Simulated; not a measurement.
# Thickness series of a HfB2/SiC/ZrB2 junction, part 5 of 6

How fast does the current through HfB2/SiC/ZrB2 fall with each added layer? The lower electrode is HfB2 AlB2(0001), the upper one ZrB2 AlB2(0001); the barrier is SiC zinc blende(111) (whole bilayers). In the first transport cell, after relaxation, the nearest pair of electrode and barrier is B–Si at 2.93 Å, along the normal, too long for a bond, at the lower face and B–Si at 2.77 Å, at a slant, too long for a bond, at the upper one. A gap without bonds adds to the barrier. All share a net of side 3.15 Å, which strains the lower electrode by +0.0 %, the upper one by -0.9 % and the barrier by +1.7 %, against typed lattice constants near PBE's. The first steps treat the bulk electrodes alone.

PBE DFT, plane waves, PAW files (the session's first sound run).

So far, transmission at the Fermi level (a spin, zone mean): step 5 (T(E) of the junction) 0.0684; step 6 (conductance, atomic planes in the barrier 4, gap between the electrodes 7.69 Å) 0.122; step 7 (conductance, 52 atoms) 0.0515.

## Step 8: Conductance on a fine mesh, atomic planes in the barrier 8, gap between the electrodes 12.71 Å

Level of this step: PBE DFT, plane waves, PAW files; ballistic transmission by layer matching between semi-infinite leads.

System of this step: HfB2/SiC/ZrB2. The cell holds 54 atoms: 32 B, 7 Hf, 4 C, 4 Si and 7 Zr. Its edges and angles: a = 3.150 Å, b = 3.150 Å, c = 75.884 Å, α = 90.0°, β = 90.0°, γ = 120.0°. Regions: left electrode, 23 atoms (16 B and 7 Hf); barrier, 8 atoms (4 C and 4 Si); right electrode, 23 atoms (16 B and 7 Zr). Vacuum lies along c.

Barrier layers are added or taken out in the middle, and the relaxed faces stay.

input.yaml reads:

```yaml
crystal:
  lattice:
    - [3.15, 0.0, 0.0]
    - [-1.575, 2.7279800219, 0.0]
    - [0.0, 0.0, 75.8836061402]
  atoms:
    - { symbol: B, position: [0.33333333, 0.66666667, 0.0922465386] }
    - { symbol: B, position: [0.66666667, 0.33333333, 0.0922465386] }
    - { symbol: Hf, position: [0.0, 0.0, 0.1152111867] }
    - { symbol: B, position: [0.33333333, 0.66666667, 0.1381758348] }
    - { symbol: B, position: [0.66666667, 0.33333333, 0.1381758348] }
    - { symbol: Hf, position: [0.0, 0.0, 0.1611404828] }
    - { symbol: B, position: [0.33333333, 0.66666667, 0.1841051309] }
    - { symbol: B, position: [0.66666667, 0.33333333, 0.1841051309] }
    - { symbol: Hf, position: [0.0, 0.0, 0.207069779] }
    - { symbol: B, position: [0.33333333, 0.66666667, 0.2300344271] }
    - { symbol: B, position: [0.66666667, 0.33333333, 0.2300344271] }
    - { symbol: Hf, position: [0.0, 0.0, 0.2529990752] }
    - { symbol: B, position: [0.33333333, 0.66666667, 0.2759637233] }
    - { symbol: B, position: [0.66666667, 0.33333333, 0.2759637233] }
    - { symbol: Hf, position: [0.0, 0.0, 0.2989283714] }
    - { symbol: B, position: [0.33333333, 0.66666667, 0.3218930195] }
    - { symbol: B, position: [0.66666667, 0.33333333, 0.3218930195] }
    - { symbol: Hf, position: [0.0, 0.0, 0.3448576676] }
    - { symbol: B, position: [0.33333333, 0.66666667, 0.3678223157] }
    - { symbol: B, position: [0.66666667, 0.33333333, 0.3678223157] }
    - { symbol: Hf, position: [0.0, 0.0, 0.3907869638] }
    - { symbol: B, position: [0.33333333, 0.66666667, 0.4125365652] }
    - { symbol: B, position: [0.66666667, 0.33333333, 0.4125348907] }
    - { symbol: C, position: [0.0, 0.0, 0.4465181035] }
    - { symbol: Si, position: [0.33333333, 0.66666667, 0.4511287046] }
    - { symbol: C, position: [0.33333333, 0.66666667, 0.4775185074] }
    - { symbol: Si, position: [0.66666667, 0.33333333, 0.4849958142] }
    - { symbol: C, position: [0.66666667, 0.33333333, 0.5106020155] }
    - { symbol: Si, position: [0.0, 0.0, 0.5180793223] }
    - { symbol: C, position: [0.0, 0.0, 0.5436855236] }
    - { symbol: Si, position: [0.33333333, 0.66666667, 0.5521912301] }
    - { symbol: B, position: [0.66666667, 0.33333333, 0.5796690202] }
    - { symbol: B, position: [0.0, 0.0, 0.5803476754] }
    - { symbol: Zr, position: [0.33333333, 0.66666667, 0.603140958] }
    - { symbol: B, position: [0.66666667, 0.33333333, 0.626572689] }
    - { symbol: B, position: [0.0, 0.0, 0.626572689] }
    - { symbol: Zr, position: [0.33333333, 0.66666667, 0.65000442] }
    - { symbol: B, position: [0.66666667, 0.33333333, 0.6734361511] }
    - { symbol: B, position: [0.0, 0.0, 0.6734361511] }
    - { symbol: Zr, position: [0.33333333, 0.66666667, 0.6968678821] }
    - { symbol: B, position: [0.66666667, 0.33333333, 0.7202996131] }
    - { symbol: B, position: [0.0, 0.0, 0.7202996131] }
    - { symbol: Zr, position: [0.33333333, 0.66666667, 0.7437313442] }
    - { symbol: B, position: [0.66666667, 0.33333333, 0.7671630752] }
    - { symbol: B, position: [0.0, 0.0, 0.7671630752] }
    - { symbol: Zr, position: [0.33333333, 0.66666667, 0.7905948063] }
    - { symbol: B, position: [0.66666667, 0.33333333, 0.8140265373] }
    - { symbol: B, position: [0.0, 0.0, 0.8140265373] }
    - { symbol: Zr, position: [0.33333333, 0.66666667, 0.8374582683] }
    - { symbol: B, position: [0.66666667, 0.33333333, 0.8608899994] }
    - { symbol: B, position: [0.0, 0.0, 0.8608899994] }
    - { symbol: Zr, position: [0.33333333, 0.66666667, 0.8843217304] }
    - { symbol: B, position: [0.66666667, 0.33333333, 0.9077534614] }
    - { symbol: B, position: [0.0, 0.0, 0.9077534614] }
kpoints:
  mp_grid: { grid: [12, 12, 1] }
scf:
  occupations: { method: fermi_dirac, width: 0.1 }
  max_iter: 150
hamiltonian:
  xc: pbe
output:
  transmission:
    kmesh: [30, 30]
    e_range: [-0.26, 0.27]
    de: 0.0375
    leads: [[9, 12], [42, 45]]
```

Started as:

```sh
$ dft run input.yaml --threads 4 --pin off --max-ram 10240MiB --backend cpu --events-out ev --progress --plain --runs-dir out
```

Numbers of over 12 decimals in the logs are rounded to 6 here.

Output:

```text
[...]
Crystal: 54 atoms, lattice volume = 652.078 Å³
Basis set: ecut = 420 eV, 12613 PW (Γ)
Bands: 251, of which v1, the nominal top of the filled ones, is band 197 counted from 1 (196 counted from 0)
Symmetry: 6 space group operations
[...]
k-points: 19 of 144 (time reversal used)
[...]
channels       : 3.344444e-1 a spin
[...]
slowest decay  : 0.0269 /Å at (0.4333, 0.1333)
[...]
filled         : 94.1 meV under the level at which it is neutral
    channels       : 3.077778e-1 a spin
[...]
slowest decay  : 0.0107 /Å at (0.1000, 0.0667)
  junction   : crystal 0 to crystal 1, 21.11 to 54.85 Å
    transmission   : 1.721211e-2 a spin
[...]
resistance     : 5.4372e-2 Ω µm² beyond half of each lead's own
[key lines of the parts left out:]
SCF converged after 12 iterations
Free energy (F): -147907.977426 eV
Fermi energy:    12.237428 eV
```

Run time: 9 min. Hardware: 4 threads of Arm Neoverse N1, shared host; peak memory 4.6 GiB; 34 min of CPU time.

One spin. Transmission, zone mean against energy, zero at the Fermi level:

```tsv
energy (eV)	transmission, zone mean
-0.260	0.0218
-0.223	0.0214
-0.185	0.0219
-0.147	0.0208
-0.110	0.0192
-0.072	0.0262
-0.035	0.0183
0.003	0.0172
0.040	0.0192
0.077	0.0163
0.115	0.0167
0.152	0.0126
0.190	0.0119
0.228	0.0111
0.265	0.0122
```

G = 1.7e13 S/m² (1/G = 0.0579 Ω µm²), 0.34 times the step before of this kind. The largest error estimate is 86 %, from the leads' potential steps. In the worse lead the potential repeats within 60 meV, which the program flags as too much for a lead, so G carries that doubt.

## Step 9: Conductance, atomic planes in the barrier 10, gap between the electrodes 15.22 Å

System of this step: HfB2/SiC/ZrB2. The cell holds 56 atoms: 32 B, 7 Hf, 5 C, 5 Si and 7 Zr. Its edges and angles: a = 3.150 Å, b = 3.150 Å, c = 78.394 Å, α = 90.0°, β = 90.0°, γ = 120.0°. Regions: left electrode, 23 atoms (16 B and 7 Hf); barrier, 10 atoms (5 C and 5 Si); right electrode, 23 atoms (16 B and 7 Zr). Vacuum lies along c.

Barrier layers are added or taken out in the middle, and the relaxed faces stay.

input.yaml reads:

```yaml
crystal:
  lattice:
    - [3.15, 0.0, 0.0]
    - [-1.575, 2.7279800219, 0.0]
    - [0.0, 0.0, 78.3941020392]
  atoms:
    - { symbol: B, position: [0.33333333, 0.66666667, 0.0892924317] }
    - { symbol: B, position: [0.66666667, 0.33333333, 0.0892924317] }
    - { symbol: Hf, position: [0.0, 0.0, 0.1115216589] }
    - { symbol: B, position: [0.33333333, 0.66666667, 0.1337508862] }
    - { symbol: B, position: [0.66666667, 0.33333333, 0.1337508862] }
    - { symbol: Hf, position: [0.0, 0.0, 0.1559801135] }
    - { symbol: B, position: [0.33333333, 0.66666667, 0.1782093408] }
    - { symbol: B, position: [0.66666667, 0.33333333, 0.1782093408] }
    - { symbol: Hf, position: [0.0, 0.0, 0.200438568] }
    - { symbol: B, position: [0.33333333, 0.66666667, 0.2226677953] }
    - { symbol: B, position: [0.66666667, 0.33333333, 0.2226677953] }
    - { symbol: Hf, position: [0.0, 0.0, 0.2448970226] }
    - { symbol: B, position: [0.33333333, 0.66666667, 0.2671262499] }
    - { symbol: B, position: [0.66666667, 0.33333333, 0.2671262499] }
    - { symbol: Hf, position: [0.0, 0.0, 0.2893554771] }
    - { symbol: B, position: [0.33333333, 0.66666667, 0.3115847044] }
    - { symbol: B, position: [0.66666667, 0.33333333, 0.3115847044] }
    - { symbol: Hf, position: [0.0, 0.0, 0.3338139317] }
    - { symbol: B, position: [0.33333333, 0.66666667, 0.356043159] }
    - { symbol: B, position: [0.66666667, 0.33333333, 0.356043159] }
    - { symbol: Hf, position: [0.0, 0.0, 0.3782723862] }
    - { symbol: B, position: [0.33333333, 0.66666667, 0.3993254775] }
    - { symbol: B, position: [0.66666667, 0.33333333, 0.3993238567] }
    - { symbol: C, position: [0.0, 0.0, 0.4322187897] }
    - { symbol: Si, position: [0.33333333, 0.66666667, 0.4366817407] }
    - { symbol: C, position: [0.33333333, 0.66666667, 0.4622264354] }
    - { symbol: Si, position: [0.66666667, 0.33333333, 0.4694642886] }
    - { symbol: C, position: [0.66666667, 0.33333333, 0.4942504759] }
    - { symbol: Si, position: [0.0, 0.0, 0.5014883291] }
    - { symbol: C, position: [0.0, 0.0, 0.5262745164] }
    - { symbol: Si, position: [0.33333333, 0.66666667, 0.5335123696] }
    - { symbol: C, position: [0.33333333, 0.66666667, 0.5582985569] }
    - { symbol: Si, position: [0.66666667, 0.33333333, 0.5665318763] }
    - { symbol: B, position: [0.0, 0.0, 0.5931297165] }
    - { symbol: B, position: [0.33333333, 0.66666667, 0.5937866385] }
    - { symbol: Zr, position: [0.66666667, 0.33333333, 0.615849988] }
    - { symbol: B, position: [0.0, 0.0, 0.6385313403] }
    - { symbol: B, position: [0.33333333, 0.66666667, 0.6385313403] }
    - { symbol: Zr, position: [0.66666667, 0.33333333, 0.6612126927] }
    - { symbol: B, position: [0.0, 0.0, 0.683894045] }
    - { symbol: B, position: [0.33333333, 0.66666667, 0.683894045] }
    - { symbol: Zr, position: [0.66666667, 0.33333333, 0.7065753973] }
    - { symbol: B, position: [0.0, 0.0, 0.7292567497] }
    - { symbol: B, position: [0.33333333, 0.66666667, 0.7292567497] }
    - { symbol: Zr, position: [0.66666667, 0.33333333, 0.751938102] }
    - { symbol: B, position: [0.0, 0.0, 0.7746194543] }
    - { symbol: B, position: [0.33333333, 0.66666667, 0.7746194543] }
    - { symbol: Zr, position: [0.66666667, 0.33333333, 0.7973008067] }
    - { symbol: B, position: [0.0, 0.0, 0.819982159] }
    - { symbol: B, position: [0.33333333, 0.66666667, 0.819982159] }
    - { symbol: Zr, position: [0.66666667, 0.33333333, 0.8426635113] }
    - { symbol: B, position: [0.0, 0.0, 0.8653448637] }
    - { symbol: B, position: [0.33333333, 0.66666667, 0.8653448637] }
    - { symbol: Zr, position: [0.66666667, 0.33333333, 0.888026216] }
    - { symbol: B, position: [0.0, 0.0, 0.9107075683] }
    - { symbol: B, position: [0.33333333, 0.66666667, 0.9107075683] }
kpoints:
  mp_grid: { grid: [12, 12, 1] }
scf:
  occupations: { method: fermi_dirac, width: 0.1 }
  max_iter: 150
hamiltonian:
  xc: pbe
output:
  transmission:
    kmesh: [30, 30]
    e_range: [-0.26, 0.27]
    de: 0.0375
    leads: [[9, 12], [44, 47]]
```

Output:

```text
[...]
Crystal: 56 atoms, lattice volume = 673.651 Å³
Basis set: ecut = 420 eV, 13029 PW (Γ)
Bands: 257, of which v1, the nominal top of the filled ones, is band 201 counted from 1 (200 counted from 0)
Symmetry: 6 space group operations
[...]
k-points: 19 of 144 (time reversal used)
[...]
channels       : 3.344444e-1 a spin
[...]
slowest decay  : 0.0269 /Å at (0.4333, 0.1333)
[...]
filled         : 93.7 meV under the level at which it is neutral
    channels       : 3.077778e-1 a spin
[...]
slowest decay  : 0.0113 /Å at (0.1000, 0.0667)
  junction   : crystal 0 to crystal 1, 21.11 to 57.36 Å
    transmission   : 6.557503e-3 a spin
[...]
resistance     : 1.4911e-1 Ω µm² beyond half of each lead's own
[key lines of the parts left out:]
SCF converged after 12 iterations
Free energy (F): -148795.086100 eV
Fermi energy:    12.168022 eV
```

It took 9.6 min on 4 threads; peak memory 4.9 GiB.

G = 6.5e12 S/m² (1/G = 0.153 Ω µm²), 0.38 times the step before of this kind. The largest error estimate is 90 %, from the leads' potential steps. In the worse lead the potential repeats within 60 meV, which the program flags as too much for a lead, so G carries that doubt.

## Step 10: Conductance, atomic planes in the barrier 12, gap between the electrodes 17.73 Å

System of this step: HfB2/SiC/ZrB2. The cell holds 58 atoms: 32 B, 7 Hf, 6 C, 6 Si and 7 Zr. Its edges and angles: a = 3.150 Å, b = 3.150 Å, c = 80.905 Å, α = 90.0°, β = 90.0°, γ = 120.0°. Regions: left electrode, 23 atoms (16 B and 7 Hf); barrier, 12 atoms (6 C and 6 Si); right electrode, 23 atoms (16 B and 7 Zr). Vacuum lies along c.

Barrier layers are added or taken out in the middle, and the relaxed faces stay.

input.yaml reads:

```yaml
crystal:
  lattice:
    - [3.15, 0.0, 0.0]
    - [-1.575, 2.7279800219, 0.0]
    - [0.0, 0.0, 80.9045979382]
  atoms:
    - { symbol: B, position: [0.33333333, 0.66666667, 0.0865216586] }
    - { symbol: B, position: [0.66666667, 0.33333333, 0.0865216586] }
    - { symbol: Hf, position: [0.0, 0.0, 0.1080611057] }
    - { symbol: B, position: [0.33333333, 0.66666667, 0.1296005529] }
    - { symbol: B, position: [0.66666667, 0.33333333, 0.1296005529] }
    - { symbol: Hf, position: [0.0, 0.0, 0.15114] }
    - { symbol: B, position: [0.33333333, 0.66666667, 0.1726794472] }
    - { symbol: B, position: [0.66666667, 0.33333333, 0.1726794472] }
    - { symbol: Hf, position: [0.0, 0.0, 0.1942188943] }
    - { symbol: B, position: [0.33333333, 0.66666667, 0.2157583415] }
    - { symbol: B, position: [0.66666667, 0.33333333, 0.2157583415] }
    - { symbol: Hf, position: [0.0, 0.0, 0.2372977886] }
    - { symbol: B, position: [0.33333333, 0.66666667, 0.2588372358] }
    - { symbol: B, position: [0.66666667, 0.33333333, 0.2588372358] }
    - { symbol: Hf, position: [0.0, 0.0, 0.2803766829] }
    - { symbol: B, position: [0.33333333, 0.66666667, 0.30191613] }
    - { symbol: B, position: [0.66666667, 0.33333333, 0.30191613] }
    - { symbol: Hf, position: [0.0, 0.0, 0.3234555772] }
    - { symbol: B, position: [0.33333333, 0.66666667, 0.3449950243] }
    - { symbol: B, position: [0.66666667, 0.33333333, 0.3449950243] }
    - { symbol: Hf, position: [0.0, 0.0, 0.3665344715] }
    - { symbol: B, position: [0.33333333, 0.66666667, 0.3869342785] }
    - { symbol: B, position: [0.66666667, 0.33333333, 0.386932708] }
    - { symbol: C, position: [0.0, 0.0, 0.4188069006] }
    - { symbol: Si, position: [0.33333333, 0.66666667, 0.4231313647] }
    - { symbol: C, position: [0.33333333, 0.66666667, 0.4478833993] }
    - { symbol: Si, position: [0.66666667, 0.33333333, 0.4548966596] }
    - { symbol: C, position: [0.66666667, 0.33333333, 0.4789137234] }
    - { symbol: Si, position: [0.0, 0.0, 0.4859269837] }
    - { symbol: C, position: [0.0, 0.0, 0.5099440475] }
    - { symbol: Si, position: [0.33333333, 0.66666667, 0.5169573079] }
    - { symbol: C, position: [0.33333333, 0.66666667, 0.5409743717] }
    - { symbol: Si, position: [0.66666667, 0.33333333, 0.547987632] }
    - { symbol: C, position: [0.66666667, 0.33333333, 0.5720046958] }
    - { symbol: Si, position: [0.0, 0.0, 0.5799825327] }
    - { symbol: B, position: [0.33333333, 0.66666667, 0.6057550333] }
    - { symbol: B, position: [0.66666667, 0.33333333, 0.6063915708] }
    - { symbol: Zr, position: [0.0, 0.0, 0.6277702874] }
    - { symbol: B, position: [0.33333333, 0.66666667, 0.64974783] }
    - { symbol: B, position: [0.66666667, 0.33333333, 0.64974783] }
    - { symbol: Zr, position: [0.0, 0.0, 0.6717253726] }
    - { symbol: B, position: [0.33333333, 0.66666667, 0.6937029152] }
    - { symbol: B, position: [0.66666667, 0.33333333, 0.6937029152] }
    - { symbol: Zr, position: [0.0, 0.0, 0.7156804579] }
    - { symbol: B, position: [0.33333333, 0.66666667, 0.7376580005] }
    - { symbol: B, position: [0.66666667, 0.33333333, 0.7376580005] }
    - { symbol: Zr, position: [0.0, 0.0, 0.7596355431] }
    - { symbol: B, position: [0.33333333, 0.66666667, 0.7816130857] }
    - { symbol: B, position: [0.66666667, 0.33333333, 0.7816130857] }
    - { symbol: Zr, position: [0.0, 0.0, 0.8035906283] }
    - { symbol: B, position: [0.33333333, 0.66666667, 0.8255681709] }
    - { symbol: B, position: [0.66666667, 0.33333333, 0.8255681709] }
    - { symbol: Zr, position: [0.0, 0.0, 0.8475457136] }
    - { symbol: B, position: [0.33333333, 0.66666667, 0.8695232562] }
    - { symbol: B, position: [0.66666667, 0.33333333, 0.8695232562] }
    - { symbol: Zr, position: [0.0, 0.0, 0.8915007988] }
    - { symbol: B, position: [0.33333333, 0.66666667, 0.9134783414] }
    - { symbol: B, position: [0.66666667, 0.33333333, 0.9134783414] }
kpoints:
  mp_grid: { grid: [12, 12, 1] }
scf:
  occupations: { method: fermi_dirac, width: 0.1 }
  max_iter: 150
hamiltonian:
  xc: pbe
output:
  transmission:
    kmesh: [30, 30]
    e_range: [-0.26, 0.27]
    de: 0.0375
    leads: [[9, 12], [46, 49]]
```

Output:

```text
[...]
Crystal: 58 atoms, lattice volume = 695.224 Å³
Basis set: ecut = 420 eV, 13435 PW (Γ)
Bands: 263, of which v1, the nominal top of the filled ones, is band 205 counted from 1 (204 counted from 0)
Symmetry: 6 space group operations
[...]
k-points: 19 of 144 (time reversal used)
[...]
channels       : 3.344444e-1 a spin
[...]
slowest decay  : 0.0269 /Å at (0.4333, 0.1333)
[...]
filled         : 93.6 meV under the level at which it is neutral
    channels       : 3.077778e-1 a spin
[...]
slowest decay  : 0.0115 /Å at (0.1000, 0.0667)
  junction   : crystal 0 to crystal 1, 20.77 to 59.87 Å
    transmission   : 1.950691e-3 a spin
[...]
resistance     : 5.3155e-1 Ω µm² beyond half of each lead's own
[key lines of the parts left out:]
SCF converged after 12 iterations
Free energy (F): -149682.201199 eV
Fermi energy:    12.101651 eV
```

Run time: 9.7 min. Hardware: 4 threads; peak memory 5.1 GiB; 37 min of CPU time.

G = 1.9e12 S/m² (1/G = 0.535 Ω µm²), 0.29 times the step before of this kind. The largest error estimate is 82 %, from the leads' potential steps. In the worse lead the potential repeats within 69 meV, which the program flags as too much for a lead, so G carries that doubt.

## Step 11: Comparing the runs

Times are for 4 threads of Arm Neoverse N1, shared host. The runs compared:

```tsv
no.	gap between the electrodes (Å)	junction conductance (S/m²)	resistance-area product beyond the leads (Ω um²)	time	memory (GiB)
1	7.69	1.09e14	0.005552	7.2 min	4.2
2	10.2	5.12e13	0.01597	7.7 min	4.4
3	12.71	1.73e13	0.05437	9 min	4.6
4	15.22	6.55e12	0.1491	9.6 min	4.9
5	17.73	1.87e12	0.5315	9.7 min	5.1
```

The runs together. The transmission, zone mean by energy, zero at the Fermi level:

```tsv
energy (eV)	7.69	10.2	12.71	15.22	17.73
-0.260	0.0997	0.0558	0.0218	0.00848	0.00339
-0.223	0.102	0.0601	0.0214	0.00807	0.00316
-0.185	0.114	0.0656	0.0219	0.00774	0.00303
-0.147	0.100	0.0603	0.0208	0.00735	0.00292
-0.110	0.112	0.0620	0.0192	0.00733	0.00256
-0.072	0.115	0.0656	0.0262	0.00937	0.00268
-0.035	0.124	0.0602	0.0183	0.00785	0.00219
0.003	0.122	0.0515	0.0172	0.00656	0.00195
0.040	0.121	0.0552	0.0192	0.00709	0.00196
0.077	0.114	0.0498	0.0163	0.00534	0.00172
0.115	0.110	0.0479	0.0167	0.00554	0.00181
0.152	0.104	0.0431	0.0126	0.00438	0.00126
0.190	0.118	0.0440	0.0119	0.00397	0.00111
0.228	0.113	0.0444	0.0111	0.00362	1.0e-3
0.265	0.109	0.0437	0.0122	0.00348	9.3e-4
```

## Step 12: Fit against thickness

This step: Fit of the logarithm of the conductance against the barrier's thickness, from PBE DFT, plane waves, PAW files.

No new run: the logarithm is fitted against the thickness.

Numbers from this step:

- decay constant of the conductance: 0.41 Å⁻¹
- r.m.s. misfit of ln G: 0.11

From the end points alone, β = ln(1.09e+14 / 1.87e+12) / 10.04 Å = 4.07 / 10.04 Å = 0.41 Å⁻¹. One end point carries an error estimate of 82 %; a factor of 1.8 on it would move β by 0.06 Å⁻¹.

(Continued in part 6 of 6.)

[Logs are printed without paths, hosts, clocks, repeated set-up lines and the standing remarks that a program may print on its own settings, such as how far it seeks lower states.]

[Hosts, paths, dates, database ids (printed as entryN), source tags and the programs' standing remarks are cut or masked in the printed files.]
